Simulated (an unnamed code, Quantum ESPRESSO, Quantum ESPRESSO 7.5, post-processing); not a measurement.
**Charging Ir(111), 4 layers, one monolayer of Na on fcc sites**

How does the Fermi level of Ir(111), 4 layers, one monolayer of Na on fcc sites move as charge is added against a counter-electrode?

Method: plane-wave DFT, PBE, GBRV ultrasoft pseudopotentials (geometry by the unnamed code with PAW datasets; geometry under PBE), in Quantum ESPRESSO 7.5.

Most raw output is cut from this account.

**1. Starting point**

The cell holds 5 atoms: 4 Ir and 1 Na. Cell: a = 2.715 Å, b = 2.715 Å, c = 24.651 Å, α = 90.0°, β = 90.0°, γ = 60.0°. It derives from Ir. Vacuum lies along c.

**2. Geometry from the unnamed code**

A relaxation in the unnamed code fixes the structure of this slab for the runs on it.

Input file input.yaml:

```yaml
crystal:
  lattice:
    - [2.7152900398, 0.0, 0.0]
    - [1.3576450199, 2.3515101531, 0.0]
    - [0.0, 0.0, 24.6510751011]
  atoms:
    - { symbol: Ir, position: [0.0, 0.0, 0.3164162199] }
    - { symbol: Ir, position: [0.3333333333, 0.3333333333, 0.406352461] }
    - { symbol: Ir, position: [0.6666666667, 0.6666666667, 0.4962887021] }
    - { symbol: Ir, position: [0.0, 0.0, 0.5862249432] }
    - { symbol: Na, position: [0.3333333333, 0.3333333333, 0.6933019915] }
kpoints:
  mp_grid: { grid: [12, 12, 1] }
hamiltonian:
  xc: pbe
scf:
  occupations: { method: fermi_dirac, width: 0.1 }
  convergence: { dr2_threshold: 1.0e-08 }
efield:
  axis: 3
  dipole_correction: true
  ramp_position: 0.97
  ramp_width: 0.04
relax:
  f_tol: 0.01
  constraints: [{ sites: [0, 1] }]
output:
  write_potential: true
  write_density: true
  volumetric_format: npy
```

Launch:

```
$ dft run input.yaml --threads 4 --pin off --max-ram 8192MiB --backend cpu --events-out ev --progress --plain --runs-dir out
```

Run time: 14 s. Hardware: 4 threads of Arm Neoverse V2, shared host; peak memory 0.48 GiB.

Relaxation path:

| step | energy less that of the first step (eV) | largest force component (eV/Å) |
| --- | --- | --- |
| 1 | 0.0000 | 0.1719 |
| 2 | 0.0099 | 0.3303 |
| 3 | -0.0025 | 0.0248 |
| 4 | -0.0026 | 0.0017 |

Relaxation step 2 was tried and not accepted.

Forces are held to the 6 operations that the run works with; a distortion that breaks them can't arise in this run.

The atoms that moved most (Å):

| atom | dx | dy | dz | length |
| --- | --- | --- | --- | --- |
| Na5 | 0.000 | 0.000 | -0.023 | 0.023 |
| Ir4 | 0.000 | 0.000 | 0.019 | 0.019 |
| Ir3 | 0.000 | 0.000 | 0.009 | 0.009 |

The relaxed structure:

```xyz
5
Lattice="2.7153 0.0000 0.0000 1.3576 2.3515 0.0000 0.0000 0.0000 24.6511" Properties=species:S:1:pos:R:3
Ir    0.0000    0.0000    7.8000
Ir    1.3576    0.7838   10.0170
Ir    2.7153    1.5677   12.2429
Ir    0.0000    0.0000   14.4697
Na    1.3576    0.7838   17.0673
```

 Held were the atoms numbered 1 and 2; the forces quoted are those on the free ones.

This step gave:

* free energy: -49225.8229 eV
* energy at zero smearing: -49225.7429 eV
* smearing term TS: 0.1600 eV
* Fermi energy: 7.492 eV
* symmetry operations: 6
* work function of the upper face: 3.761 eV
* work function of the lower face: 5.501 eV
* dipole along the normal: 0.06138 e·Å

**3. Self-consistent run: charge -0.0192 e**

ESM with bc3 puts vacuum below and a metal electrode at the cell's upper end, z = c/2, which holds the counter charge and sets the zero of potential. tot_charge counts missing electrons, so a negative value adds electrons. The energies and forces that the log prints for charged cells are not used here.

Level of this step: plane-wave DFT, PBE, GBRV ultrasoft pseudopotentials (Quantum ESPRESSO 7.5).

Input file q0.in:

```
&control
  prefix = 'q0'
  outdir = './out'
  pseudo_dir = './pseudo'
  calculation = 'scf'
  tprnfor = .true.
/
&system
  ibrav = 0
  nat = 5
  ntyp = 2
  ecutwfc = 40
  ecutrho = 200
  occupations = 'smearing'
  smearing = 'mv'
  degauss = 0.02
  assume_isolated = 'esm'
  esm_bc = 'bc3'
  tot_charge = -0.0192
/
&electrons
  conv_thr = 1e-08
  mixing_beta = 0.4
  electron_maxstep = 120
  mixing_mode = 'local-TF'
/
ATOMIC_SPECIES
  Ir  192.2170  ir_pbe_v1.2.uspp.F.UPF
  Na  22.9898  na_pbe_v1.5.uspp.F.UPF
CELL_PARAMETERS angstrom
  2.71529003979442 0.00000000000000 0.00000000000000
  1.35764501989721 2.35151015310483 0.00000000000000
  0.00000000000000 0.00000000000000 24.65107510110000
ATOMIC_POSITIONS crystal
  Ir  -0.000000000000 -0.000000000000 -0.119809814509
  Ir  0.333333333333 0.333333333333 -0.029873573409
  Ir  0.666666666667 0.666666666667 0.060423022487
  Ir  -0.000000000000 -0.000000000000 0.150755319044
  Na  0.333333333333 0.333333333333 0.256128412632
K_POINTS automatic
  12 12 1 0 0 0
```

Launch:

```
$ OMP_NUM_THREADS=1 mpirun -n 4 pw.x -nk 4 -in q0.in > q0.out
```

Hardware: 4 MPI ranks.

Numbers from this step:

| Item | Value |
| --- | --- |
| Fermi energy | -1.817 eV |
| vacuum line at the lower end of the cell, over the Fermi level | 5.505 eV |
| slope of the potential above | -0.5403 eV/Å |
| vacuum line at the upper end of the cell, over the Fermi level | 1.818 eV |

Electrostatic potential energy of an electron; zero at the Fermi level. Potential energy, planar mean against z:

z (Å), potential energy, planar mean (eV) and a bar from the least value:
```
    -12.0        5.5 ###############
    -11.5        5.5 ###############
    -11.0        5.5 ###############
    -10.5        5.5 ###############
    -10.0        5.5 ###############
     -9.5        5.5 ###############
     -9.0        5.5 ###############
     -8.5        5.5 ###############
     -8.0        5.5 ###############
     -7.5        5.5 ###############
     -7.0        5.5 ###############
     -6.5        5.5 ###############
     -6.0        5.5 ###############
     -5.5        5.4 ###############
     -5.0        5.2 ###############
     -4.5        4.3 ##############
     -4.0        0.9 #############
     -3.5      -13.4 ######
     -3.0      -26.5 
     -2.5      -17.6 ####
     -2.0       -2.4 ###########
     -1.5       -6.2 #########
     -1.0      -24.0 #
     -0.5      -24.5 #
      0.0       -7.0 #########
      0.5       -2.3 ###########
      1.0      -16.4 #####
      1.5      -27.1 
      2.0      -15.6 #####
      2.5       -2.0 ###########
      3.0       -7.3 #########
      3.5      -24.6 #
      4.0      -22.9 ##
      4.5       -4.7 ##########
      5.0        1.5 #############
      5.5       -0.4 ############
      6.0       30.5 ##########################
      6.5       39.3 ##############################
      7.0        0.0 ############
      7.5        0.6 #############
      8.0        2.4 #############
      8.5        3.1 ##############
      9.0        3.3 ##############
      9.5        3.2 ##############
     10.0        3.0 ##############
     10.5        2.8 ##############
     11.0        2.5 #############
     11.5        2.3 #############
     12.0        2.0 #############
```

The run needed 45 iterations to bring the estimated error under 1e-08 Ry.

Inside the slab this potential holds the local part of the pseudopotentials, which can be repulsive at the nuclei; only its value in the vacuum has a meaning of its own.

Gauss's law asks for a slope of 180.95 q/A = -0.544 eV/Å in the gap; the run gives -0.540.

**4. SCF with pw.x: charge -0.0096 e**

The charge is stepped; where the run before has converged, its density is the start.

q1.in, as its differences from the input of step 3:

```diff
@@ -1,3 +1,3 @@
 &control
-  prefix = 'q0'
+  prefix = 'q1'
   outdir = './out'
@@ -18,3 +18,3 @@
   esm_bc = 'bc3'
-  tot_charge = -0.0192
+  tot_charge = -0.0096
 /
@@ -25,2 +25,3 @@
   mixing_mode = 'local-TF'
+  startingpot = 'file'
 /
```

Launch:

```
$ cp -r out/q0.save out/q1.save
$ OMP_NUM_THREADS=1 mpirun -n 4 pw.x -nk 4 -in q1.in > q1.out
```

Read from the output:

| Item | Value |
| --- | --- |
| Fermi energy | -2.769 eV |
| vacuum line at the lower end of the cell, over the Fermi level | 5.493 eV |
| slope of the potential above | -0.2700 eV/Å |
| vacuum line at the upper end of the cell, over the Fermi level | 2.769 eV |

The electrode's potential over the Fermi level goes from 1.818 to 2.769 eV, the far face's from 5.505 to 5.493 eV.

**5. SCF with pw.x**

q2.in, as its differences from the input of step 4:

```diff
@@ -1,3 +1,3 @@
 &control
-  prefix = 'q1'
+  prefix = 'q2'
   outdir = './out'
@@ -18,3 +18,3 @@
   esm_bc = 'bc3'
-  tot_charge = -0.0096
+  tot_charge = 0.0
 /
```

Launch:

```
$ cp -r out/q1.save out/q2.save
$ OMP_NUM_THREADS=1 mpirun -n 4 pw.x -nk 4 -in q2.in > q2.out
```

This step gave:

| Item | Value |
| --- | --- |
| Fermi energy | -3.759 eV |
| vacuum line at the lower end of the cell, over the Fermi level | 5.484 eV |
| slope of the potential above | 9.90e-4 eV/Å |
| vacuum line at the upper end of the cell, over the Fermi level | 3.759 eV |

The run needed 25 iterations to bring the estimated error under 1e-08 Ry.

The electrode's potential over the Fermi level goes from 2.769 to 3.759 eV, the far face's from 5.493 to 5.484 eV.

**6. Ground state: charge 0.0096 e**

q3.in, as its differences from the input of step 5:

```diff
@@ -1,3 +1,3 @@
 &control
-  prefix = 'q2'
+  prefix = 'q3'
   outdir = './out'
@@ -18,3 +18,3 @@
   esm_bc = 'bc3'
-  tot_charge = 0.0
+  tot_charge = 0.0096
 /
```

Launch:

```
$ cp -r out/q2.save out/q3.save
$ OMP_NUM_THREADS=1 mpirun -n 4 pw.x -nk 4 -in q3.in > q3.out
```

Numbers from this step:

```
Fermi energy                                                   : -4.781 eV
vacuum line at the lower end of the cell, over the Fermi level : 5.494 eV
slope of the potential above                                   : 0.2723 eV/Å
vacuum line at the upper end of the cell, over the Fermi level : 4.781 eV
```

The electrode's potential over the Fermi level goes from 3.759 to 4.781 eV, the far face's from 5.484 to 5.494 eV.

**7. Self-consistent run: charge 0.0192 e**

q4.in, as its differences from the input of step 6:

```diff
@@ -1,3 +1,3 @@
 &control
-  prefix = 'q3'
+  prefix = 'q4'
   outdir = './out'
@@ -18,3 +18,3 @@
   esm_bc = 'bc3'
-  tot_charge = 0.0096
+  tot_charge = 0.0192
 /
```

Launch:

```
$ cp -r out/q3.save out/q4.save
$ OMP_NUM_THREADS=1 mpirun -n 4 pw.x -nk 4 -in q4.in > q4.out
```

This step gave:

```
Fermi energy                                                   : -5.828 eV
vacuum line at the lower end of the cell, over the Fermi level : 5.480 eV
slope of the potential above                                   : 0.5438 eV/Å
vacuum line at the upper end of the cell, over the Fermi level : 5.828 eV
```

The electrode's potential over the Fermi level goes from 4.781 to 5.828 eV, the far face's from 5.494 to 5.480 eV.

**8. Ground state: charge 0.0383 e**

q5.in, as its differences from the input of step 7:

```diff
@@ -1,3 +1,3 @@
 &control
-  prefix = 'q4'
+  prefix = 'q5'
   outdir = './out'
@@ -18,3 +18,3 @@
   esm_bc = 'bc3'
-  tot_charge = 0.0192
+  tot_charge = 0.0383
 /
```

Launch:

```
$ cp -r out/q4.save out/q5.save
$ OMP_NUM_THREADS=1 mpirun -n 4 pw.x -nk 4 -in q5.in > q5.out
```

This step gave:

```
Fermi energy                                                   : -7.978 eV
vacuum line at the lower end of the cell, over the Fermi level : 5.499 eV
slope of the potential above                                   : 1.084 eV/Å
vacuum line at the upper end of the cell, over the Fermi level : 7.978 eV
```

The electrode's potential over the Fermi level goes from 5.828 to 7.978 eV, the far face's from 5.480 to 5.499 eV.

Gauss's law asks for a slope of 180.95 q/A = 1.085 eV/Å in the gap; the run gives 1.084.

Each curve counts from the Fermi level of its own run.

The potential energy (potential at -0.0192 e) oscillates, so the rows of the table below give means over windows of 2.28 Å about each position, cut where the curve ends. Its maxima inside the range that stand out by 2 % of the span (Å: eV): -1.8: -1.66, 0.3: -1.83, 2.6: -1.60, 5.0: 1.51, 6.3: 44.0, 9.0: 3.31. Its minima: -3.0: -26.8, -0.7: -27.1, 1.5: -27.2, 3.8: -26.7, 5.5: -0.413, 7.1: -1.91.

The runs together. Potential energy against z; means over each step:

| z (Å) | potential at -0.0192 e (eV) | potential at -0.0096 e (eV) | potential at 0 e (eV) | potential at 0.0096 e (eV) | potential at 0.0192 e (eV) | potential at 0.0383 e (eV) |
| --- | --- | --- | --- | --- | --- | --- |
| -11.19 | 5.50 | 5.49 | 5.48 | 5.49 | 5.48 | 5.50 |
| -8.91 | 5.50 | 5.49 | 5.48 | 5.49 | 5.48 | 5.50 |
| -6.63 | 5.49 | 5.48 | 5.47 | 5.48 | 5.47 | 5.49 |
| -4.35 | -0.632 | -0.641 | -0.648 | -0.638 | -0.651 | -0.632 |
| -2.07 | -14.2 | -14.2 | -14.2 | -14.2 | -14.2 | -14.2 |
| 0.21 | -14.4 | -14.4 | -14.4 | -14.4 | -14.4 | -14.4 |
| 2.49 | -14.2 | -14.2 | -14.2 | -14.2 | -14.2 | -14.2 |
| 4.77 | -5.85 | -5.85 | -5.85 | -5.85 | -5.85 | -5.85 |
| 7.05 | 14.4 | 14.4 | 14.4 | 14.4 | 14.4 | 14.4 |
| 9.33 | 3.12 | 3.32 | 3.54 | 3.79 | 4.05 | 4.62 |
| 11.61 | 2.35 | 3.03 | 3.76 | 4.51 | 5.29 | 6.91 |

**9. Potential against charge, and the capacitance**

Numbers from this step:

- mean capacitance (straight-line fit): 2.338 μF/cm²
- effective gap ε₀/C: 3.787 Å

The electrode's potential less the Fermi level by charge of the slab:

| charge of the slab (1e13 e/cm²) | electrode's potential less the Fermi level (eV) |
| --- | --- |
| -3.01 | 1.82 |
| -1.50 | 2.77 |
| 0.00 | 3.76 |
| 1.50 | 4.78 |
| 3.01 | 5.83 |
| 6.00 | 7.98 |

Table of differential capacitance by charge of the slab:

| charge of the slab (1e13 e/cm²) | differential capacitance (μF/cm²) |
| --- | --- |
| -2.26 | 2.53 |
| -0.75 | 2.43 |
| 0.75 | 2.36 |
| 2.26 | 2.30 |
| 4.50 | 2.23 |

**10. SCF with pw.x: constant Fermi level -5.0 eV**

GC-SCF turns the question round: the Fermi level is set (gcscf_mu, against the electrode) and the charge is found.

mu0.in, as its differences from the input of step 8:

```diff
@@ -1,3 +1,3 @@
 &control
-  prefix = 'q5'
+  prefix = 'mu0'
   outdir = './out'
@@ -18,10 +18,14 @@
   esm_bc = 'bc3'
-  tot_charge = 0.0383
+  lgcscf = .true.
+  gcscf_mu = -5.0
+  gcscf_conv_thr = 0.001
 /
 &electrons
-  conv_thr = 1e-08
-  mixing_beta = 0.4
-  electron_maxstep = 120
-  mixing_mode = 'local-TF'
-  startingpot = 'file'
+  conv_thr = 1e-09
+  mixing_beta = 0.2
+  electron_maxstep = 160
+  mixing_mode = 'TF'
+  diagonalization = 'rmm-davidson'
+  diago_rmm_conv = .false.
+  diago_full_acc = .true.
 /
```

Launch:

```
$ OMP_NUM_THREADS=1 mpirun -n 4 pw.x -nk 4 -in mu0.in > mu0.out
```

The program stopped the run after its cycles had begun.

The message: “c_bands (1): too many bands are not converged”. The eigensolver gave up; a looser start, smaller mixing or the cg solver usually get past it.

**11. Self-consistent run: constant Fermi level -4.5 eV**

mu1.in, as its differences from the input of step 10:

```diff
@@ -1,3 +1,3 @@
 &control
-  prefix = 'mu0'
+  prefix = 'mu1'
   outdir = './out'
@@ -19,3 +19,3 @@
   lgcscf = .true.
-  gcscf_mu = -5.0
+  gcscf_mu = -4.5
   gcscf_conv_thr = 0.001
```

Launch:

```
$ OMP_NUM_THREADS=1 mpirun -n 4 pw.x -nk 4 -in mu1.in > mu1.out
```

Hardware: 4 MPI ranks.

The program stopped the run after its cycles had begun.

The message: “c_bands (1): too many bands are not converged”. The eigensolver gave up; a looser start, smaller mixing or the cg solver usually get past it.

(Continued in part 2 of 2.)

[Logs are printed without paths, hosts, clocks, repeated set-up lines and the standing remarks that a program may print on its own settings, such as how far it seeks lower states.]

[Hosts, paths, dates, database ids (printed as entryN), source tags and the programs' standing remarks are cut or masked in the printed files.]

[Maps of the electrostatic potential energy from the unnamed code leave out the sawtooth potential of an applied field or a dipole correction, so their vacuum need not be flat; planar profiles and work functions include it.]
